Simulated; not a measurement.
# Te2Os (1T sheet): Hubbard U and Hund's J by constrained RPA

How strongly is the local Coulomb interaction screened in Te2Os (1T sheet)?

Program: an electronic-structure code. Level of theory: non-magnetic PBE, then constrained RPA, plane waves, PAW. Results are calculated unless marked as measured.

**1. Starting point**

The cell holds 3 atoms: 1 Os and 2 Te. Its edges and angles: a = 3.863 Å, b = 3.863 Å, c = 30.489 Å, α = 90.0°, β = 90.0°, γ = 120.0°. Vacuum lies along c.

The structure was relaxed with PBE. The structure was generated from a model, not taken from a measurement. The runs that relaxed it are not among those shown. The program's search for lower electronic states was switched off, so nothing shows that the state found is the lowest. Spin-orbit coupling is left out unless a step names it. The default PAW set here is soft_2. Its files were made with PBE. The Coulomb interaction is cut off across the vacuum.

**2. PBE bands and orbital weights**

This step: DFT, PBE, plane waves, PAW.

File input.yaml:

```yaml
crystal:
  lattice:
    - [0.0, 2.73149935, 2.73149935]
    - [2.73149935, -2.73149935, 0.0]
    - [17.60259385, 17.60259385, -17.60259385]
  atoms:
    - { symbol: Os, position: [0.0, 0.0, 0.3172382753] }
    - { symbol: Te, position: [0.3333333333, 0.6666666667, 0.3661096691] }
    - { symbol: Te, position: [0.6666666667, 0.3333333333, 0.2683668815] }
  periodic: [true, true, false]
kpoints:
  mp_grid: { grid: [6, 6, 1] }
  band_path:
    path:
      - [0.0, 0.0, 0.0]
      - [0.5, 0.0, 0.0]
      - [0.33333333, 0.33333333, 0.0]
      - [0.0, 0.0, 0.0]
    npoints: 10
hamiltonian:
  xc: pbe
scf:
  occupations: { method: gaussian, width: 0.08 }
  n_extra_bands: 19
  max_iter: 150
  lower_state_search: "off"
output:
  eigenvalues: true
  forces: true
  stress: true
  fatbands: true
  write_density: true
  write_potential: true
  elf: true
  volumetric_format: npy
```

On the command line:

```console
$ dft run input.yaml --threads 8 --pin off --max-ram 14745MiB --backend cpu --events-out ev --progress --plain --runs-dir out
```

Numbers of over 12 decimals in the logs are rounded to 6 here.

Log:

```text
scf.n_extra_bands = 19 over 24 filled bands (N_el = 48.0): the run solves 43 bands
Engine: dft, aarch64-unknown-linux-gnu
Pseudopotentials: kind: paw
Pseudopotential: Os, paw, valence charge 16, recommended cutoff 420 eV (normal), Os.paw
Pseudopotential: Te, paw, valence charge 16, recommended cutoff 420 eV (normal), Te.paw
Functional definition: PBE
  parameter kappa = 0.804
  parameter beta = 0.066725
  exchange = pbe_x(kappa = kappa, mu = beta*pi^2/3)
  correlation = pbe_c(beta = beta)
Crystal: 3 atoms, lattice volume = 394.004 Å³
Basis set: ecut = 420 eV, 7721 PW (Γ), exchange–correlation on 54×54×432 points (8 copies of the dense FFT grid, shifted against one another)
Bands: 43, of which v1, the nominal top of the filled ones, is band 24 counted from 1 (23 counted from 0)
Symmetry: 12 space group operations
Space group: P-3m1 (ITA 164), of the structure as read, at distance tolerance 7.3e-5 Å
k-points: 7 of 36
Non-local potential: Os, projectors of the file, l = 0: 3, l = 1: 2, l = 2: 2, l = 3: 1
Non-local potential: Te, projectors of the file, l = 0: 2, l = 1: 2, l = 2: 2, l = 3: 2
PAW form: soft (Blöchl's): semilocal exchange-correlation on the pseudo side does not see the compensation charge
PAW one-centre angular grid: Os, 590 points (default); XC on 64 Gauss nodes
PAW one-centre angular grid: Te, 590 points (default); XC on 64 Gauss nodes
Initial density: superposition of atomic densities (neutral atoms: chi_scale 0, normalization atom), corrected by the library's trained network
Initial wavefunctions: pseudopotential atomic-orbital guess
Functional: x = pbe(κ = 0.804, μ = 0.219515), c = pbe(β = 0.066725)
SCF iter   1: F=—  HF=-25343.653445 eV  |F-HF|=—  |Δ(HF+E_count)|=         —  Δρ=3.30e-3  dr2=2.94e-2  ethr=1.77e-3  ⟨swp⟩=11.6  Hψ=2116  notcnv=0  defer=69
preconditioner: auto → LDOS  [metal: Δε(μ)=0.057 eV  Ē_g=11.277 eV  σ=0.080 eV  W_gap=0.38  n_scr=36 (ndim 8)  ℏωp=8.4 eV  f_vac=0.769  D(μ)=7.49/eV (n_scr^D=18)  β→1.0]
SCF iter   2: F=—  HF=-25343.651173 eV  |F-HF|=—  |Δ(HF+E_count)|=   2.27e-3  Δρ=2.65e-3  dr2=1.51e-2  ethr=6.13e-5  ⟨swp⟩=3.0  Hψ=663  notcnv=0  defer=82
SCF iter   3: F=—  HF=-25343.646666 eV  |F-HF|=—  |Δ(HF+E_count)|=   4.51e-3  Δρ=2.97e-4  dr2=5.28e-4  ethr=3.15e-5  ⟨swp⟩=2.9  Hψ=445  notcnv=0  defer=82
SCF iter   4: F=—  HF=-25343.646660 eV  |F-HF|=—  |Δ(HF+E_count)|=   5.60e-6  Δρ=8.97e-5  dr2=9.81e-5  ethr=1.10e-6  ⟨swp⟩=3.1  Hψ=386  notcnv=0  defer=82
SCF iter   5: F=—  HF=-25343.646741 eV  |F-HF|=—  |Δ(HF+E_count)|=   8.08e-5  Δρ=7.22e-5  dr2=4.82e-5  ethr=2.04e-7  ⟨swp⟩=2.4  Hψ=395  notcnv=0  defer=82
SCF iter   6: F=—  HF=-25343.646735 eV  |F-HF|=—  |Δ(HF+E_count)|=   5.86e-6  Δρ=3.70e-5  dr2=1.12e-5  ethr=1.00e-7  ⟨swp⟩=2.0  Hψ=280  notcnv=0  defer=82
SCF iter   7: F=—  HF=-25343.646737 eV  |F-HF|=—  |Δ(HF+E_count)|=   1.90e-6  Δρ=8.86e-6  dr2=5.10e-7  ethr=2.33e-8  ⟨swp⟩=2.6  Hψ=389  notcnv=0  defer=82
SCF iter   8: F=-25343.646737 eV  HF=-25343.646737 eV  |F-HF|=3.06e-8  |Δ(HF+E_count)|=   2.87e-7  Δρ=3.55e-6  dr2=9.67e-8  ethr=2.08e-10  ⟨swp⟩=35.1  Hψ=3781  notcnv=0
SCF 1 converged in 8 iterations: F = -25343.646737 eV  dr2 = 9.67e-8
  greatest PAW one-centre occupation: 1.000 electrons in one spin orbital (limit 2), on the Os atom at site 0 (counted from 0), in its partial waves of l = 0
NSCF: frozen V_eff on 31 k-points
WARN: The input density's exchange-correlation potential varies sharply where the density is thin. Do not read a vacuum level from v_tot or v_xc, or from such a field of the output density. On a cell that repeats whose density bears no net charge and no dipole along the vacuum's axis use v_es (v_loc + v_h of the components); under efield.dipole_correction with no amplitude use v_es + v_field, which holds any external [...]
SCF converged after 8 iterations
Free energy (F): -25343.646737 eV
Harris-Foulkes:  -25343.646737 eV  (|F-HF|=3.06e-8)
Internal energy: -25343.619085 eV  (E = F + TS)
E sigma→0 (E₀):  -25343.632911 eV
Entropy (-TS):   -0.027653 eV (-9.218 meV/atom)
Fermi energy:    -4.572344 eV
--- Per-component energies (eV) ---
  E_band       = -1489.865967
  E_kinetic    = 925.700166
  E_local      = -102143.588070  (includes V_loc(G=0)·N_el)
  E_nonlocal   = -621.768443
  E_hartree    = 50906.224061
  E_xc         = -514.264170
  E_vxc        = -490.900202  (∫ρ·V_xc dr)
  E_paw        = -18337.985222  (= ΣΔE_a)
  E_vpaw       = -971.773669  (= ΣTr[D̂ρ^β])
  E_aug_tail   = -0.000453  (compensation charges beyond the density's cutoff)
  E_ewald      = 44442.063047
  E_smearing   = -0.027653  (= −TS)
  E_closure    = 0.000000  (closes the sum)
  Σ components = -25343.646737   (vs F -25343.646737, Δ=0.00e0)
--- Forces (eV/Å), atoms counted from 1 ---
  atom   1  Os     0.00000000     0.00000000    -0.00000000
  atom   2  Te     0.00046350     0.00046350    -0.00046350
  atom   3  Te    -0.00046350    -0.00046350     0.00046350
  max |Σ_I F_I| component: 1.63e-19 eV/Å
--- 2D stress c σ (N/m, compression-positive) ---
        0.006984      -0.003492       0.003492
       -0.003492       0.006984       0.003492
        0.003492       0.003492       0.006984
  P = ½ c Tr σ = 0.0105 N/m
--- Band table (eV; the first three rows and the last of 7) ---
  k-point 0: bands = [... 20 lower, -6.1602, -5.6584, -5.3026, -4.2826, -4.2826, -1.0407 (-1.0407°), -1.0407 (-1.0407°), -0.7588 (-0.7597°), ... 15 higher]
  k-point 1: bands = [... 20 lower, -6.5183, -5.8262, -5.2454, -4.2485, -4.1415, -2.4996, -1.4917 (-1.4917°), -0.2213 (-0.2234°), ... 15 higher]
  k-point 2: bands = [... 20 lower, -6.6295, -6.2772, -5.7961, -4.6709, -4.5495, -2.2176, -1.5495, -0.6443, ... 15 higher]
  k-point 6: bands = [... 20 lower, -7.4150, -7.3754, -5.7852, -4.6372, -4.6372, -2.4737, -2.4737, 0.1148, ... 15 higher]
  ° read free of the cell's end (the report's vacuum.weakly_bound_levels)
```

Run time: 4.5 s. Hardware: 8 threads of Arm Neoverse V2, shared host; peak memory 1 GiB.

The electronic bands at the labelled points (eV, zero at the Fermi level):

| point | band 21 | band 22 | band 23 | band 24 | band 25 | band 26 | band 27 | band 28 |
| --- | --- | --- | --- | --- | --- | --- | --- | --- |
| Γ | -1.59 | -1.09 | -0.73 | 0.29 | 0.29 | 3.53 | 3.53 | 3.81 |
| halfway | -2.10 | -1.44 | -0.80 | 0.24 | 0.27 | 1.91 | 2.97 | 4.52 |
| M | -1.90 | -1.66 | -1.44 | -0.76 | -0.65 | 2.76 | 3.15 | 4.14 |
| halfway | -2.88 | -2.16 | -1.05 | -0.44 | -0.23 | 2.12 | 2.69 | 4.64 |
| K | -2.84 | -2.80 | -1.21 | -0.06 | -0.06 | 2.10 | 2.10 | 4.69 |
| halfway | -2.83 | -1.18 | -0.97 | 0.10 | 0.26 | 1.84 | 2.51 | 5.08 |
| Γ | -1.59 | -1.09 | -0.73 | 0.29 | 0.29 | 3.53 | 3.53 | 3.81 |

Of the projections kept (Os 5d, Te 5p), the largest for each band there; the rest of the weight can lie on other orbitals:

| point | band 21 | band 22 | band 23 | band 24 | band 25 | band 26 | band 27 | band 28 |
| --- | --- | --- | --- | --- | --- | --- | --- | --- |
| Γ | Os 5d 0.98 | Te 5p 0.98 | Os 5d 0.70 | Te 5p 0.98 | Te 5p 0.98 | Te 5p 0.66 | Te 5p 0.66 | Te 5p 0.04 |
| M | Te 5p 0.97 | Te 5p 0.97 | Os 5d 0.73 | Os 5d 0.99 | Os 5d 0.86 | Te 5p 0.40 | Te 5p 0.62 | Te 5p 0.32 |
| K | Te 5p 0.54 | Te 5p 0.97 | Os 5d 0.93 | Os 5d 0.71 | Os 5d 0.71 | Te 5p 0.44 | Te 5p 0.44 | Te 5p 0.28 |
| Γ | Os 5d 0.98 | Te 5p 0.98 | Os 5d 0.70 | Te 5p 0.98 | Te 5p 0.98 | Te 5p 0.66 | Te 5p 0.66 | Te 5p 0.04 |

Valence density in the ca plane at fractional y = 0.000, with atoms of Os within 0.2 Å of it. It is the smooth field of the valence electrons, not physical close to the nuclei.

Ten steps, logarithmic in the rise over the least value, from '0' (0.0 e/Å³) to '9' (7.8 e/Å³), each cell a mean:
```
00000000000000000001236999853110000000000000
00000000000000000011234687642210000000000000
00000000000000000112233444433221000000000000
00000000000000000123333333333321100000000000
00000000000000000123333222233332100000000000
00000000000000000123333222333322100000000000
00000000000000000122333333333321000000000000
00000000000000000012234566433211000000000000
00000000000000000001235899742210000000000000
00000000000000000001237999853110000000000000
```
Columns run along c (16.0 Å, from fractional 0.03 to 0.56 of the cell), rows up along a (3.9 Å). Atoms in or near the plane, at fractional coordinates: Os at (0.32, 0.00).

ELF in the ca plane at fractional y = 0.000, with atoms of Os within 0.2 Å of it. It is the smooth field of the valence electrons, not physical close to the nuclei.

Values, 6 rows by 16 columns, each cell a mean:
```
0.00 0.00 0.00 0.00 0.00 0.01 0.07 0.28 0.53 0.53 0.28 0.08 0.01 0.00 0.00 0.00
0.00 0.00 0.00 0.00 0.01 0.09 0.34 0.48 0.35 0.35 0.48 0.35 0.09 0.01 0.00 0.00
0.00 0.00 0.00 0.00 0.02 0.28 0.64 0.52 0.36 0.36 0.52 0.64 0.29 0.03 0.00 0.00
0.00 0.00 0.00 0.00 0.02 0.23 0.59 0.53 0.37 0.37 0.53 0.59 0.24 0.02 0.00 0.00
0.00 0.00 0.00 0.00 0.00 0.05 0.23 0.41 0.38 0.38 0.41 0.23 0.05 0.00 0.00 0.00
0.00 0.00 0.00 0.00 0.00 0.00 0.05 0.26 0.55 0.55 0.27 0.06 0.00 0.00 0.00 0.00
```
Columns run along c (16.0 Å, from fractional 0.03 to 0.56 of the cell), rows up along a (3.9 Å). Atoms in or near the plane, at fractional coordinates: Os at (0.32, 0.00).

**3. Constrained RPA: Os t2g + anion p, bands v8 to c1, 6×6×1 mesh, medium accuracy**

Constrained RPA screens the interaction with every transition except those inside the target bands, which a later many-body model would treat itself.

This step: constrained RPA on PBE, plane waves, PAW.

input.yaml, the sections that differ from step 2:

```yaml
kpoints:
  mp_grid: { grid: [6, 6, 1] }
output:
  crpa:
    kmesh: [6, 6, 1]
    target_bands: [v8, c1]
    projections:
      - { species: Os, l: d, shell: 5, orbitals: [dxz, dyz, dxy] }
      - { species: Te, l: p, shell: 5 }
  local_orbitals:
    kmesh: [12, 12, 1]
    orbitals:
      - { species: Os, l: d, shell: 5, orbitals: [dxz, dyz, dxy] }
      - { species: Te, l: p, shell: 5 }
    window: { bands: [v8, c1] }
    seedname: lo
# crystal, hamiltonian, scf: as in step 2
```

Log:

```text
[...]
Crystal: 3 atoms, lattice volume = 394.004 Å³
Basis set: ecut = 420 eV, 7721 PW (Γ)
Bands: 43, of which v1, the nominal top of the filled ones, is band 24 counted from 1 (23 counted from 0)
Symmetry: 12 space group operations
[...]
k-points: 7 of 36
[...]
SCF iter   1: F=—  HF=-25343.653529 eV  |F-HF|=—  |Δ(HF+E_count)|=         —  Δρ=3.30e-3  dr2=2.94e-2  ethr=1.77e-3  ⟨swp⟩=11.6  Hψ=2116  notcnv=0  defer=69
[...]
SCF iter   8: F=-25343.646738 eV  HF=-25343.646738 eV  |F-HF|=7.24e-9  |Δ(HF+E_count)|=   2.13e-7  Δρ=3.07e-6  dr2=5.47e-8  ethr=2.08e-10  ⟨swp⟩=22.3  Hψ=2661  notcnv=0
SCF 1 converged in 8 iterations: F = -25343.646738 eV  dr2 = 5.47e-8
[...]
NSCF: frozen V_eff on 22 k-points
[...]
cRPA screening: q 1/36
cRPA screening: q 2/36
cRPA screening: q 6/36 (q-point 3)
cRPA screening: q 10/36 (q-point 4)
cRPA screening: q 12/36 (q-point 8)
cRPA screening: q 14/36 (q-point 9)
cRPA screening: q 18/36 (q-point 10)
cRPA screening: q 22/36 (q-point 11)
cRPA screening: q 26/36 (q-point 12)
cRPA screening: q 28/36 (q-point 15)
cRPA screening: q 30/36 (q-point 16)
cRPA screening: q 34/36 (q-point 17)
cRPA screening: q 36/36 (q-point 22)
SCF converged after 8 iterations
Free energy (F): -25343.646738 eV
[...]
Internal energy: -25343.619085 eV  (E = F + TS)
E sigma→0 (E₀):  -25343.632912 eV
Entropy (-TS):   -0.027653 eV (-9.218 meV/atom)
Fermi energy:    -4.572423 eV
[...]
--- Band table (eV; the first three rows and the last of 7) ---
  k-point 0: bands = [... 20 lower, -6.1603, -5.6585, -5.3027, -4.2827, -4.2827, -1.0408, -1.0408, -0.7572, ... 15 higher]
  k-point 1: bands = [... 20 lower, -6.5184, -5.8262, -5.2454, -4.2486, -4.1416, -2.4997, -1.4917, -0.2196, ... 15 higher]
  k-point 2: bands = [... 20 lower, -6.6296, -6.2773, -5.7961, -4.6709, -4.5496, -2.2177, -1.5496, -0.6442, ... 15 higher]
  k-point 6: bands = [... 20 lower, -7.4151, -7.3754, -5.7853, -4.6373, -4.6373, -2.4738, -2.4738, 0.1148, ... 15 higher]
  the weakly bound empty levels are not read free of the cell's end (no_gap_told)
--- cRPA (band scheme, projected local orbitals): target bands 17..25 (1-based), 9 Wannier function(s), 6×6×1 mesh, 50 bands' worth read of 55 solved, ecut_chi 136.0 eV, v(q+G=0) probe_charge, pair densities all_electron ---
  bands read: the sum over 50 bands ends inside a degenerate multiplet in 1 slot, whose members it reads at an even weight; the widest, k=0: bands 50 to 51 (counted from 1) at 1/2 each
  χ-basis size per q: N_G = 1390..1461
  window electrons = 16.0000, filled by tetrahedron_uncorrected; constrained ε̄⁻¹(q = 0, 0) head = 0.575522; min gauge Gram eig = 0.2911
  Kanamori averages over each shell's own Wannier functions (sites counted from 0, functions from 1):
  Each shell's averages of U are screened by what lies outside the whole window alone: parameters of one model of all the shells.
    Site 0, 5D, 3 of 5 d orbitals (Wannier functions 1, 2, 3; wannier90's mr 2, 3, 5):
      screened: U = 3.3136 eV, U' = 2.5506 eV, J = 0.3641 eV
      screened, to within: U = 5.9e-3 eV, U' = 5.9e-3 eV, J = 6.0e-4 eV
      bare: V = 13.0670 eV, V' = 11.9804 eV, J = 0.5269 eV
    Site 1, 5P, 3 of 3 p orbitals (Wannier functions 4, 5, 6; wannier90's mr 1, 2, 3):
      screened: U = 3.1494 eV, U' = 2.3387 eV, J = 0.2364 eV
      screened, to within: U = 7.2e-3 eV, U' = 7.2e-3 eV, J = 8.3e-4 eV
      bare: V = 9.3848 eV, V' = 7.6728 eV, J = 0.4244 eV
    Site 2, 5P, 3 of 3 p orbitals (Wannier functions 7, 8, 9; wannier90's mr 1, 2, 3):
      screened: U = 3.1494 eV, U' = 2.3387 eV, J = 0.2364 eV
      screened, to within: U = 7.2e-3 eV, U' = 7.2e-3 eV, J = 8.3e-4 eV
      bare: V = 9.3848 eV, V' = 7.6728 eV, J = 0.4244 eV
  Hermiticity witness max|P − P†| over intra, direct and exchange elements: 1.24e-14 eV (screened), 8.89e-16 eV (bare)
  Reality witness max|Im| over intra, direct and exchange elements: 1.06e-11 eV (screened), 1.34e-11 eV (bare)
```

The job ended after 5.3 min (8 threads; peak memory 3.3 GiB).

Numbers from this step:

| Quantity | Value |
| --- | --- |
| U | 3.314 eV |
| U prime (inter-orbital) | 2.551 eV |
| J | 0.3641 eV |
| bare V | 13.07 eV |
| bare J | 0.5269 eV |
| stated bound on U | 0.005857 eV |
| U over bare V | 0.2536 |
| electrons in the window | 16.00 |
| head of the constrained inverse dielectric matrix | 0.5755 |
| least eigenvalue of the projection's overlap | 0.2911 |
| target functions | 9 |
| bands in the sums | 50 |
| r.m.s. miss of the model bands | 0.001374 eV |
| width of the target bands | 6.489 eV |
| weight of the projected orbitals in the window | 0.9378 |

On the Os t2g shell, screening brings the on-site interaction from 13.1 eV down to U = 3.31 eV.

Kanamori averages over each shell's functions. Crpa shells, by row:

| site | element | shell | orbitals | U (eV) | U' (eV) | J (eV) | bare V (eV) | bare V' (eV) | bare J (eV) | bound on U (eV) |
| --- | --- | --- | --- | --- | --- | --- | --- | --- | --- | --- |
| 1 | Os | 5D | 3 | 3.314 | 2.551 | 0.3641 | 13.07 | 11.98 | 0.5269 | 0.005857 |
| 2 | Te | 5P | 3 | 3.149 | 2.339 | 0.2364 | 9.385 | 7.673 | 0.4244 | 0.007136 |
| 3 | Te | 5P | 3 | 3.149 | 2.339 | 0.2364 | 9.385 | 7.673 | 0.4244 | 0.007136 |

Projected local orbitals of the target window. The electronic bands at the labelled points (eV, zero at the Fermi level; # counts the bands kept):

| point | #5 | #6 | #7 | #8 | #9 |
| --- | --- | --- | --- | --- | --- |
| Γ | -1.59 | -1.09 | -0.73 | 0.29 | 0.29 |
| halfway | -2.10 | -1.44 | -0.80 | 0.24 | 0.27 |
| M | -1.90 | -1.66 | -1.44 | -0.76 | -0.65 |
| halfway | -2.88 | -2.16 | -1.05 | -0.44 | -0.23 |
| K | -2.84 | -2.80 | -1.21 | -0.06 | -0.06 |
| halfway | -2.83 | -1.18 | -0.97 | 0.10 | 0.26 |
| Γ | -1.59 | -1.09 | -0.73 | 0.29 | 0.29 |

The same for Kohn-Sham, solved directly:

| point | #5 | #6 | #7 | #8 | #9 |
| --- | --- | --- | --- | --- | --- |
| Γ | -1.59 | -1.09 | -0.73 | 0.29 | 0.29 |
| M | -1.90 | -1.66 | -1.44 | -0.76 | -0.65 |
| K | -2.84 | -2.80 | -1.21 | -0.06 | -0.06 |
| Γ | -1.59 | -1.09 | -0.73 | 0.29 | 0.29 |

The first set of electronic bands as a text plot (rows in eV):

```
    0.3 |***********                           ******************
    0.0 |           ****             **********     **
   -0.2 |             ****        *******  **     **
   -0.5 |               ****  ******         *****       **
   -0.8 |***********      ******               ***    ***  ******
   -1.1 |*****      **         *********   ****   ****     ******
   -1.3 |     ******  *********         ***       **  *****
   -1.6 |***        **      **                               ****
   -1.9 |   ****      ************             ***         **
   -2.1 |       ********       *  **         **          **
   -2.4 |     **                **  ****   **         *****
   -2.7 |                         *     ***
   -2.9 |       **                 ************   *******
   -3.2 |                           **       *****
   -3.5 |         **  **************              ****
   -3.8 |   ********************   *           *****  **********
   -4.0 |*****                      *        **     **     ******
   -4.3 |     *********************  ***            **   **
   -4.6 |       ****               **********************
   -4.8 |   ****    **                            **     ****
   -5.1 |***                                   ***           ****
   -5.4 |             **              *********
   -5.7 |               **          **
   -5.9 |                 **********
         Γ                   M           K                      Γ
```

Onsite levels, by row:

| orbital | level less Fermi level (eV) |
| --- | --- |
| Os1 dxz | -1.422 |
| Os1 dyz | -1.422 |
| Os1 dxy | -1.422 |
| Te2 pz | -2.939 |
| Te2 px | -2.939 |
| Te2 py | -2.939 |
| Te3 pz | -2.939 |
| Te3 px | -2.939 |
| Te3 py | -2.939 |

Largest distinct elements between sites. Hoppings, by row:

| from | to | cell | distance (Å) | t (eV) |
| --- | --- | --- | --- | --- |
| Te2 py | Te3 py | -1 1 0 | 5.364 | 0.9831 |
| Te3 pz | Os1 dxz | 1 1 0 | 2.682 | 0.6767 |
| Te3 py | Te2 py | 0 -1 0 | 3.722 | 0.356 |
| Os1 dxy | Os1 dxy | 0 -1 0 | 3.863 | -0.2923 |
| Te3 px | Te3 px | 0 -1 0 | 3.863 | 0.2762 |
| Te3 py | Te3 px | 0 1 0 | 3.863 | -0.2583 |
| Te3 px | Te2 pz | 0 0 0 | 3.722 | -0.186 |
| Te3 py | Os1 dxy | 1 -1 0 | 6.086 | -0.1637 |
| Te2 py | Te2 px | 0 1 0 | 3.863 | -0.1503 |
| Te3 px | Te2 pz | -1 -1 0 | 5.364 | 0.096 |
| Te2 py | Te3 py | -1 2 0 | 8.576 | 0.0936 |
| Os1 dxy | Te2 px | 0 0 0 | 2.682 | -0.0863 |

[end of part 1 of 2]

[Paths, hosts, dates, memory and timing lines, banners, echoed tables and standing remarks are left out of the program output.]

[Logs are printed without paths, hosts, clocks, repeated set-up lines and the standing remarks that a program may print on its own settings, such as how far it seeks lower states.]

[Runs of the session that timed out or met a known fault of the program may be left out.]

[Hosts, paths, dates, database ids (printed as entryN), source tags and the programs' standing remarks are cut or masked in the printed files.]
